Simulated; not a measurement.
# The 3-layer bismuthene (AB) between two gates

How do the bands of the 3-layer bismuthene (AB) follow a displacement field between two gates?

Calculated with an electronic-structure code; plane-wave DFT, PBE-D3(BJ), built-in PAW.

### 1. The structure

The cell holds 6 atoms: 6 Bi. Cell: a = 4.340 Å, b = 4.340 Å, c = 53.420 Å, α = 90.0°, β = 90.0°, γ = 120.0°. Regions: layer 1: bismuthene, 2 atoms (2 Bi); layer 2: bismuthene, 2 atoms (2 Bi); layer 3: bismuthene, 2 atoms (2 Bi). Vacuum lies along c.

### 2. Relaxation

The starting cell is a guess, so the in-plane lattice and the atoms are relaxed first, with the slab cut off from its images along the normal.

File input.yaml:

```yaml
crystal:
  lattice:
    - [4.34, 0.0, 0.0]
    - [-2.17, 3.7585502524, 0.0]
    - [0.0, 0.0, 53.4199999972]
  atoms:
    - { symbol: Bi, position: [0.6666666667, 0.3333333333, 0.3949831524] }
    - { symbol: Bi, position: [0.3333333333, 0.6666666667, 0.4275552228] }
    - { symbol: Bi, position: [0.0, 0.0, 0.4837139648] }
    - { symbol: Bi, position: [0.6666666667, 0.3333333333, 0.5162860352] }
    - { symbol: Bi, position: [0.6666666667, 0.3333333333, 0.5724447772] }
    - { symbol: Bi, position: [0.3333333333, 0.6666666667, 0.6050168476] }
  periodic: [true, true, false]
kpoints:
  mp_grid: { grid: [12, 12, 1] }
hamiltonian:
  xc: pbe
  dispersion: d3bj
scf:
  occupations: { method: fermi_dirac, width: 0.05 }
  convergence: { dr2_threshold: 1.0e-09 }
relax:
  f_tol: 0.004
  max_steps: 90
  cell: {}
output:
  write_potential: true
  write_density: true
  volumetric_format: npy
```

Command:

```console
$ dft run input.yaml --threads 4 --pin off --max-ram 12288MiB --backend cpu --events-out ev --progress --plain --runs-dir out
```

Numbers of over 12 decimals in the logs are rounded to 6 here.

What it wrote:

```text
Warning: relax.cell: scf.convergence.dr2_threshold = 1e-9 eV is looser than the 1.33247936249e-10 eV advised for a relaxation that steers and ends on the stress (1e-10 eV for each atom of the cell: 6, times the square of relax.cell.stress_2d_tol = 0.05 N/m over 21.2 Å (the atoms' height at the walk's start and 5 Å past either face), 2.356e-2 GPa, over a crystal's default 0.05). What an SCF threshold leaves in a stress goes as its square root, and in the free energy as the threshold itself, and one threshold admits the most on a small cell: [figures from the program's tests cut] Set scf.convergence.dr2_threshold to 1.33247936249e-10 eV or tighter. [rest of the remark cut]
Engine: dft, aarch64-unknown-linux-gnu
Pseudopotentials: kind: paw
Pseudopotential: Bi, paw, valence charge 15, recommended cutoff 420 eV (normal), Bi.paw
Functional definition: PBE
  parameter kappa = 0.804
  parameter beta = 0.066725
  exchange = pbe_x(kappa = kappa, mu = beta*pi^2/3)
  correlation = pbe_c(beta = beta)
Crystal: 6 atoms, lattice volume = 871.393 Å³
Basis set: ecut = 420 eV, 17165 PW (Γ), exchange–correlation on 60×60×720 points (8 copies of the dense FFT grid, shifted against one another)
Bands: 54, of which v1, the nominal top of the filled ones, is band 45 counted from 1 (44 counted from 0)
Symmetry: 6 space group operations
Space group: P3m1 (ITA 156), of the structure as read, at distance tolerance 9.6e-5 Å
k-points: 19 of 144 (time reversal used)
Non-local potential: Bi, projectors of the file, l = 0: 2, l = 1: 2, l = 2: 2, l = 3: 2
PAW form: soft (Blöchl's): semilocal exchange-correlation on the pseudo side does not see the compensation charge
PAW one-centre angular grid: Bi, 590 points (default); XC on 64 Gauss nodes
Initial density: superposition of atomic densities (neutral atoms: chi_scale 0, normalization atom), corrected by the library's trained network
Initial wavefunctions: pseudopotential atomic-orbital guess
Functional: x = pbe(κ = 0.804, μ = 0.219515), c = pbe(β = 0.066725)
SCF iter   1: F=—  HF=-74380.476957 eV  |F-HF|=—  |Δ(HF+E_count)|=         —  Δρ=9.65e-4  dr2=1.65e-1  ethr=1.77e-3  ⟨swp⟩=17.1  Hψ=6733  notcnv=0  defer=6
preconditioner: auto → LDOS  [metal: Δε(μ)=0.099 eV  Ē_g=7.706 eV  σ=0.050 eV  W_gap=0.38  n_scr=120 (ndim 8)  ℏωp=6.9 eV  f_vac=0.712  D(μ)=1.50/eV (n_scr^D=8)  β→1.0]
SCF iter   2: F=—  HF=-74380.486930 eV  |F-HF|=—  |Δ(HF+E_count)|=   9.97e-3  Δρ=1.35e-3  dr2=2.05e-1  ethr=1.84e-4  ⟨swp⟩=4.9  Hψ=2452  notcnv=0  defer=27
SCF iter   3: F=—  HF=-74380.469856 eV  |F-HF|=—  |Δ(HF+E_count)|=   1.71e-2  Δρ=3.73e-4  dr2=1.09e-2  ethr=1.84e-4  ⟨swp⟩=2.1  Hψ=1196  notcnv=0  defer=27
SCF iter   4: F=—  HF=-74380.469146 eV  |F-HF|=—  |Δ(HF+E_count)|=   7.10e-4  Δρ=1.15e-4  dr2=9.06e-4  ethr=1.21e-5  ⟨swp⟩=3.1  Hψ=1693  notcnv=0  defer=27
SCF iter   5: F=—  HF=-74380.469053 eV  |F-HF|=—  |Δ(HF+E_count)|=   9.30e-5  Δρ=3.94e-5  dr2=3.25e-5  ethr=1.01e-6  ⟨swp⟩=3.1  Hψ=1951  notcnv=0  defer=27
SCF iter   6: F=—  HF=-74380.469083 eV  |F-HF|=—  |Δ(HF+E_count)|=   2.96e-5  Δρ=1.63e-5  dr2=5.93e-6  ethr=3.61e-8  ⟨swp⟩=2.9  Hψ=2063  notcnv=0  defer=27
SCF iter   7: F=—  HF=-74380.469320 eV  |F-HF|=—  |Δ(HF+E_count)|=   2.37e-4  Δρ=3.69e-6  dr2=3.52e-7  ethr=6.59e-9  ⟨swp⟩=2.5  Hψ=1969  notcnv=0  defer=27
SCF iter   8: F=—  HF=-74380.469320 eV  |F-HF|=—  |Δ(HF+E_count)|=   2.35e-7  Δρ=1.09e-6  dr2=3.63e-8  ethr=3.92e-10  ⟨swp⟩=3.1  Hψ=2121  notcnv=0  defer=27
SCF iter   9: F=—  HF=-74380.469320 eV  |F-HF|=—  |Δ(HF+E_count)|=   3.04e-8  Δρ=3.14e-7  dr2=1.59e-9  ethr=4.03e-11  ⟨swp⟩=2.4  Hψ=1761  notcnv=0  defer=27
SCF iter  10: F=-74380.469320 eV  HF=-74380.469320 eV  |F-HF|=7.86e-10  |Δ(HF+E_count)|=   5.57e-9  Δρ=9.95e-8  dr2=2.94e-10  ethr=1.11e-12  ⟨swp⟩=12.9  Hψ=8974  notcnv=0
SCF 1 converged in 10 iterations: F = -74380.469320 eV  dr2 = 2.94e-10
  greatest PAW one-centre occupation: 0.987 electrons in one spin orbital (limit 2), on the Bi atom at site 2 (counted from 0), in its partial waves of l = 2
relax step   1: F+E_penalty+E_count = -74380.46932042 eV  Δ(F+E_penalty+E_count) = +0.000e0 eV  max|allowed force component| = 1.275e0 eV/Å  Δτ_max = 0.0000 Å  P = -0.131 N/m  Ω = 871.393 Å³  fix = [c, alpha, beta]  reactions: c +0.000 N/m  (10 SCF iters, accepted)
Crystal: 6 atoms, lattice volume = 873.658 Å³
Basis set: ecut = 420 eV, 17189 PW (Γ), exchange–correlation on 60×60×720 points (8 copies of the dense FFT grid, shifted against one another)
Initial density: handed on by an earlier stage of this run
Initial wavefunctions: those handed on with the density
iter 1 solved again at ethr=7.66e-5 eV; its pass at ethr=3.10e-3 eV (dr2=6.90e-2 eV) is discarded
SCF iter   1: F=—  HF=-74380.733155 eV  |F-HF|=—  |Δ(HF+E_count)|=         —  Δρ=2.42e-3  dr2=6.76e-2  ethr=7.66e-5  ⟨swp⟩=2.9  Hψ=6098  notcnv=0
preconditioner: auto → LDOS  [metal: Δε(μ)=0.094 eV  Ē_g=7.705 eV  σ=0.050 eV  W_gap=0.41  n_scr=120 (ndim 8)  ℏωp=6.8 eV  f_vac=0.712  D(μ)=1.43/eV (n_scr^D=8)  β→1.0]
SCF iter   2: F=—  HF=-74380.738016 eV  |F-HF|=—  |Δ(HF+E_count)|=   4.86e-3  Δρ=1.02e-3  dr2=8.48e-2  ethr=7.52e-5  ⟨swp⟩=4.2  Hψ=2408  notcnv=0
SCF iter   3: F=—  HF=-74380.729407 eV  |F-HF|=—  |Δ(HF+E_count)|=   8.61e-3  Δρ=4.38e-4  dr2=1.29e-2  ethr=7.52e-5  ⟨swp⟩=2.9  Hψ=1466  notcnv=0
SCF iter   4: F=—  HF=-74380.728254 eV  |F-HF|=—  |Δ(HF+E_count)|=   1.15e-3  Δρ=1.41e-4  dr2=4.32e-4  ethr=1.43e-5  ⟨swp⟩=2.7  Hψ=1340  notcnv=0
SCF iter   5: F=—  HF=-74380.728147 eV  |F-HF|=—  |Δ(HF+E_count)|=   1.07e-4  Δρ=3.25e-5  dr2=5.03e-5  ethr=4.80e-7  ⟨swp⟩=2.9  Hψ=1998  notcnv=0
SCF iter   6: F=—  HF=-74380.728178 eV  |F-HF|=—  |Δ(HF+E_count)|=   3.16e-5  Δρ=1.60e-5  dr2=1.38e-5  ethr=5.58e-8  ⟨swp⟩=2.2  Hψ=1878  notcnv=0
SCF iter   7: F=—  HF=-74380.728187 eV  |F-HF|=—  |Δ(HF+E_count)|=   8.38e-6  Δρ=4.19e-6  dr2=4.96e-7  ethr=1.54e-8  ⟨swp⟩=2.8  Hψ=1975  notcnv=0
SCF iter   8: F=—  HF=-74380.728419 eV  |F-HF|=—  |Δ(HF+E_count)|=   2.32e-4  Δρ=1.29e-6  dr2=4.76e-8  ethr=5.51e-10  ⟨swp⟩=2.5  Hψ=1943  notcnv=0
SCF iter   9: F=—  HF=-74380.728419 eV  |F-HF|=—  |Δ(HF+E_count)|=   4.04e-8  Δρ=4.04e-7  dr2=3.12e-9  ethr=5.29e-11  ⟨swp⟩=2.8  Hψ=1630  notcnv=0
SCF iter  10: F=-74380.728419 eV  HF=-74380.728419 eV  |F-HF|=4.05e-9  |Δ(HF+E_count)|=   1.07e-8  Δρ=1.67e-7  dr2=4.49e-10  ethr=1.11e-12  ⟨swp⟩=12.2  Hψ=8199  notcnv=0
SCF 2 converged in 10 iterations: F = -74380.728419 eV  dr2 = 4.49e-10
[...]
SCF iter   9: F=—  HF=-74380.792281 eV  |F-HF|=—  |Δ(HF+E_count)|=   3.03e-8  Δρ=3.26e-7  dr2=3.05e-9  ethr=4.68e-11  ⟨swp⟩=2.5  Hψ=1643  notcnv=0
SCF iter  10: F=-74380.792281 eV  HF=-74380.792281 eV  |F-HF|=2.10e-9  |Δ(HF+E_count)|=   5.54e-9  Δρ=1.15e-7  dr2=1.93e-10  ethr=1.11e-12  ⟨swp⟩=11.7  Hψ=8011  notcnv=0
SCF 3 converged in 10 iterations: F = -74380.792281 eV  dr2 = 1.93e-10
relax step   3: F+E_penalty+E_count = -74380.79228054 eV  Δ(F+E_penalty+E_count) = -6.386e-2 eV  max|allowed force component| = 1.503e-1 eV/Å  Δτ_max = 0.1295 Å  P = +0.203 N/m  Ω = 873.578 Å³  energy of the carried Pulay correction = -9.670e-5 eV  fix = [c, alpha, beta]  reactions: c +0.000 N/m  (10 SCF iters, accepted)
[...]
relax step   4: F+E_penalty+E_count = -74380.80054940 eV  Δ(F+E_penalty+E_count) = -8.269e-3 eV  max|allowed force component| = 8.236e-2 eV/Å  Δτ_max = 0.1631 Å  P = -0.106 N/m  Ω = 890.284 Å³  energy of the carried Pulay correction = -8.281e-4 eV  fix = [c, alpha, beta]  reactions: c -0.000 N/m  (10 SCF iters, accepted)
[...]
relax step   5: F+E_penalty+E_count = -74380.80568829 eV  Δ(F+E_penalty+E_count) = -5.139e-3 eV  max|allowed force component| = 4.400e-2 eV/Å  Δτ_max = 0.0806 Å  P = -0.039 N/m  Ω = 882.965 Å³  energy of the carried Pulay correction = -5.094e-4 eV  fix = [c, alpha, beta]  reactions: c -0.000 N/m  (9 SCF iters, accepted)
[...]
relax step   6: F+E_penalty+E_count = -74380.80636623 eV  Δ(F+E_penalty+E_count) = -6.779e-4 eV  max|allowed force component| = 6.906e-3 eV/Å  Δτ_max = 0.0174 Å  P = +0.013 N/m  Ω = 882.785 Å³  energy of the carried Pulay correction = -5.015e-4 eV  fix = [c, alpha, beta]  reactions: c +0.000 N/m  (8 SCF iters, accepted)
[...]
relax step   7: F+E_penalty+E_count = -74380.80640545 eV  Δ(F+E_penalty+E_count) = -3.922e-5 eV  max|allowed force component| = 1.162e-2 eV/Å  Δτ_max = 0.0100 Å  P = -0.014 N/m  Ω = 882.740 Å³  energy of the carried Pulay correction = -4.995e-4 eV  fix = [c, alpha, beta]  reactions: c -0.000 N/m  (7 SCF iters, accepted)
[...]
relax step   8: F+E_penalty+E_count = -74380.80641673 eV  Δ(F+E_penalty+E_count) = -1.129e-5 eV  max|allowed force component| = 1.166e-3 eV/Å  Δτ_max = 0.0014 Å  P = +0.001 N/m  Ω = 882.737 Å³  energy of the carried Pulay correction = -4.994e-4 eV  fix = [c, alpha, beta]  reactions: c +0.000 N/m  (6 SCF iters, accepted)
Initial wavefunctions: pseudopotential atomic-orbital guess (no wavefunctions were taken with the density)
iter 1 solved again at ethr=3.93e-7 eV; its pass at ethr=3.10e-3 eV (dr2=3.53e-4 eV) is discarded
SCF iter   1: F=—  HF=-74380.804142 eV  |F-HF|=—  |Δ(HF+E_count)|=         —  Δρ=4.88e-5  dr2=6.67e-7  ethr=3.93e-7  ⟨swp⟩=5.8  Hψ=10543  notcnv=0
preconditioner: auto → LDOS  [metal: Δε(μ)=0.009 eV  Ē_g=7.716 eV  σ=0.050 eV  W_gap=0.04  n_scr=120 (ndim 8)  ℏωp=6.8 eV  f_vac=0.714  D(μ)=1.37/eV (n_scr^D=8)  β→1.0]
SCF iter   2: F=—  HF=-74380.806913 eV  |F-HF|=—  |Δ(HF+E_count)|=   2.77e-3  Δρ=2.26e-6  dr2=3.71e-7  ethr=7.42e-10  ⟨swp⟩=4.5  Hψ=3249  notcnv=0
SCF iter   3: F=—  HF=-74380.806903 eV  |F-HF|=—  |Δ(HF+E_count)|=   9.23e-6  Δρ=2.00e-6  dr2=2.24e-7  ethr=4.12e-10  ⟨swp⟩=3.6  Hψ=2087  notcnv=0
SCF iter   4: F=—  HF=-74380.806912 eV  |F-HF|=—  |Δ(HF+E_count)|=   8.98e-6  Δρ=5.34e-7  dr2=1.28e-8  ethr=2.49e-10  ⟨swp⟩=2.1  Hψ=1212  notcnv=0
SCF iter   5: F=-74380.806913 eV  HF=-74380.806912 eV  |F-HF|=8.15e-8  |Δ(HF+E_count)|=   1.06e-7  Δρ=1.86e-7  dr2=8.60e-10  ethr=1.11e-12  ⟨swp⟩=15.7  Hψ=10424  notcnv=0
SCF 9 converged in 5 iterations: F = -74380.806913 eV  dr2 = 8.60e-10
relax step   9: F+E_penalty+E_count = -74380.80691258 eV  Δ(F+E_penalty+E_count) = -4.958e-4 eV  max|allowed force component| = 1.147e-3 eV/Å  Δτ_max = 0.0000 Å  P = -0.000 N/m  Ω = 882.737 Å³  fix = [c, alpha, beta]  reactions: c -0.000 N/m  stress off target by 2.26e-4 N/m on what of the cell is left free  SCF on the basis re-selected at this cell (its energy is not comparable with the rows above)  (5 SCF iters)
basis re-selected at this cell: Δ(F+E_penalty+E_count) = -4.958e-4 eV, ΔP = -0.001 N/m vs the last step (what re-selecting the basis moved, of the pressure what is left beyond the Pulay correction that the steps carried, after the strain that the cell walked since its last selection, with what the two solves' SCF thresholds leave and, on support functions, any second-order correction that the steps lacked; it is no m [...]
WARN: The output density's exchange-correlation potential varies sharply where the density is thin. Do not read a vacuum level from v_tot or v_xc, or from such a field of the output density. On a cell that repeats whose density bears no net charge and no dipole along the vacuum's axis use v_es (v_loc + v_h of the components); under efield.dipole_correction with no amplitude use v_es + v_field, which holds any externa [...]
SCF converged after 5 iterations
Free energy (F): -74380.806913 eV
Harris-Foulkes:  -74380.806912 eV  (|F-HF|=8.15e-8)
Internal energy: -74380.796724 eV  (E = F + TS)
E sigma→0 (E₀):  -74380.801818 eV
Entropy (-TS):   -0.010189 eV (-1.698 meV/atom)
Fermi energy:    -3.764802 eV
--- Per-component energies (eV) ---
  E_band       = -1882.661823
  E_kinetic    = 1814.506989
  E_local      = -398631.378011  (includes V_loc(G=0)·N_el)
  E_nonlocal   = 3355.685635
  E_hartree    = 197078.696430
  E_xc         = -905.498267
  E_vxc        = -862.522076  (∫ρ·V_xc dr)
  E_paw        = -63979.266195  (= ΣΔE_a)
  E_vpaw       = -1716.338895  (= ΣTr[D̂ρ^β])
  E_aug_tail   = -0.002610  (compensation charges beyond the density's cutoff)
  E_ewald      = 186888.478772
  E_disp       = -2.019467  (pairwise vdW)
  E_smearing   = -0.010189  (= −TS)
  E_closure    = 0.000000  (closes the sum)
  Σ components = -74380.806913   (vs F -74380.806913, Δ=0.00e0)
--- Forces (eV/Å), atoms counted from 1 ---
  atom   1  Bi     0.00000000    -0.00000000    -0.00009999
  atom   2  Bi     0.00000000     0.00000000    -0.00000806
  atom   3  Bi     0.00000000    -0.00000000     0.00029559
  atom   4  Bi     0.00000000     0.00000000    -0.00009301
  atom   5  Bi    -0.00000000     0.00000000    -0.00114637
  atom   6  Bi     0.00000000     0.00000000     0.00105498
  max |Σ_I F_I| component: 3.13e-6 eV/Å
--- 2D stress c σ (N/m, compression-positive) ---
       -0.000226      -0.000000      -0.000000
       -0.000000      -0.000226      -0.000000
       -0.000000      -0.000000      -0.000000
  P = ½ c Tr σ = -0.0002 N/m
--- Band table (eV; the first three rows and the last of 19) ---
  k-point 0: bands = [... 41 lower, -4.3631, -4.2286, -4.2286, -4.2021, -4.0188, -2.7631, -2.3050, -2.3050, ... 5 higher]
  k-point 1: bands = [... 41 lower, -4.4962, -4.4591, -4.3274, -3.7638, -3.3311, -2.8738, -2.3501, -2.1917, ... 5 higher]
  k-point 2: bands = [... 41 lower, -4.8184, -4.6642, -4.5930, -4.1602, -3.1918, -2.9012, -2.2596, -1.9948, ... 5 higher]
  k-point 18: bands = [... 41 lower, -6.2803, -6.1263, -6.0371, -5.4024, -3.1141, -2.9004, -2.5429, -2.1858, ... 5 higher]
  the weakly bound empty levels are not read free of the cell's end (no_gap_told)
--- Relaxed structure (8 steps of the walk, 8 accepted, 1 SCFs on fresh bases) ---
  F+E_penalty+E_count = -74380.80691258 eV   max|allowed force component| = 1.147e-3 eV/Å   (the final SCF, on the basis selected at the relaxed cell)
  cell:  # Å, volume = 882.7366 Å³
    - [4.368158, 0.0, 0]
    - [-2.184079, 3.782936, 0]
    - [0, 0, 53.4199999972]
  atoms:
    - { symbol: Bi, position: [0.666667, 0.333333, 0.398867] }
    - { symbol: Bi, position: [0.333333, 0.666667, 0.430776] }
    - { symbol: Bi, position: [-2.4671622769088904e-17, -1.850371707681668e-17, 0.477396] }
    - { symbol: Bi, position: [0.666667, 0.333333, 0.509249] }
    - { symbol: Bi, position: [0.666667, 0.333333, 0.575879] }
    - { symbol: Bi, position: [0.333333, 0.666667, 0.607833] }
```

It took 4.1 min on 4 threads of Arm Neoverse V1, shared host; peak memory 1.7 GiB.

Relaxation path:

```
step  energy less that of the first step (eV)  largest force component (eV/Å)  volume (Å³)
   1                                   0.0000                          1.2752       871.39
   2                                  -0.2591                          0.3933       873.66
   3                                  -0.3230                          0.1503       873.58
   4                                  -0.3312                          0.0824       890.28
   5                                  -0.3364                          0.0440       882.96
   6                                  -0.3370                          0.0069       882.78
   7                                  -0.3371                          0.0116       882.74
   8                                  -0.3371                          0.0012       882.74
  9*                                  -0.3376                          0.0011       882.74
```

Relaxation steps marked * repeat the geometry before them on a plane-wave basis chosen anew for their cell, so energy and pressure can jump there.

The run keeps the 6 symmetry operations that it works with, so distortions that break them were not tested.

```csv
cell as run,before,after,change
a (Å),4.340,4.368,+0.6 %
b (Å),4.340,4.368,+0.6 %
```

The atoms that moved most (Å, along periodic axes as changes of fractional coordinates times the final cell, across vacuum about the mean position):

```
atom     dx     dy      dz  length
 Bi4  0.000  0.000  -0.376   0.376
 Bi3  0.000  0.000  -0.338   0.338
 Bi1  0.000  0.000   0.207   0.207
 Bi5  0.000  0.000   0.183   0.183
 Bi2  0.000  0.000   0.172   0.172
 Bi6  0.000  0.000   0.150   0.150
```

Final coordinates:

```cif
data_structure
_symmetry_space_group_name_H-M 'P 1'
_symmetry_Int_Tables_number 1
_cell_length_a 4.3682
_cell_length_b 4.3682
_cell_length_c 53.4200
_cell_angle_alpha 90.000
_cell_angle_beta 90.000
_cell_angle_gamma 120.000
_cell_volume 882.74
loop_
_atom_site_label
_atom_site_type_symbol
_atom_site_fract_x
_atom_site_fract_y
_atom_site_fract_z
_atom_site_occupancy
Bi1 Bi 0.66667 0.33333 0.39887 1
Bi2 Bi 0.33333 0.66667 0.43078 1
Bi3 Bi 0.00000 0.00000 0.47740 1
Bi4 Bi 0.66667 0.33333 0.50925 1
Bi5 Bi 0.66667 0.33333 0.57588 1
Bi6 Bi 0.33333 0.66667 0.60783 1
```

Numbers from this step:

| Quantity | Value |
| --- | --- |
| energy at zero smearing | -74380.8018 eV |

The lattice constant a goes from 4.340 to 4.368 Å.

(Continued in part 2 of 3.)

[Logs are printed without paths, hosts, clocks, repeated set-up lines and the standing remarks that a program may print on its own settings, such as how far it seeks lower states.]

[Hosts, paths, dates, database ids (printed as entryN), source tags and the programs' standing remarks are cut or masked in the printed files.]

[Maps of the electrostatic potential energy from the program leave out the sawtooth potential of an applied field or a dipole correction, so their vacuum need not be flat; planar profiles and work functions include it.]
